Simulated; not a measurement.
Rows from a G0W0 calculation on H5PbCN2Cl3 (CH(NH2)2PbCl3) (G0W0 on PBE, plane waves, PAW; 4×4×4 mesh, 790 empty bands, screening to 150 eV), in eV. Spin-orbit coupling is left out.

The structure was built from a prototype and need not be the compound's stable phase.

```tsv
row	k	band	start	Σx	Σc at the solution	Vxc
A	(-0.500, -0.500, -0.500)	v1	2.329	-19.965	1.067	-17.963
B	(-0.500, -0.500, -0.500)	c3	4.997	-8.222	-3.396	-12.066
C	(-0.500, -0.500, -0.500)	c1	4.733	-7.794	-3.353	-11.582
D	(-0.500, -0.500, -0.500)	v2	1.024	-20.893	3.032	-16.517
E	(-0.500, -0.500, -0.500)	v3	0.911	-20.853	3.060	-16.428
F	(-0.500, -0.500, -0.500)	c2	4.905	-7.931	-3.378	-11.736
```

Question: Give the quasiparticle energies and the shift of each level.

The quasiparticle equation reads E = start + Σx + Σc(E) − Vxc.

```tsv
row	E (eV)	shift (eV)
A	1.394	−0.934
B	5.445	+0.448
C	5.168	+0.435
D	-0.320	−1.343
E	-0.455	−1.365
F	5.333	+0.428
```

The gap over the computed points goes from 2.40 eV to 3.77 eV.

Limits: not at the basis limit; no spin-orbit coupling.

Measured cost: 3.2 min on 1 × NVIDIA H100 80GB HBM3 (shared by up to 6 runs) with 3 threads of AMD EPYC 7R13 (Zen 3), shared host (G0W0, PBE, H5PbCN2Cl3, 12 atoms, k-mesh 4×4×4, cutoff 420 eV, 790 empty bands, screening cutoff 150 eV, contour deformation).

[Paths, hosts, dates, memory and timing lines, banners, echoed tables and standing remarks are left out of the program output.]

[Logs are printed without paths, hosts, clocks, repeated set-up lines and the standing remarks that a program may print on its own settings, such as how far it seeks lower states.]

[Runs of the session that timed out or met a known fault of the program may be left out.]

[Cells called generated may have been cut or substituted from an entry of the Crystallography Open Database or the Materials Project.]

[Hosts, paths, dates, database ids (printed as entryN), source tags and the programs' standing remarks are cut or masked in the printed files.]
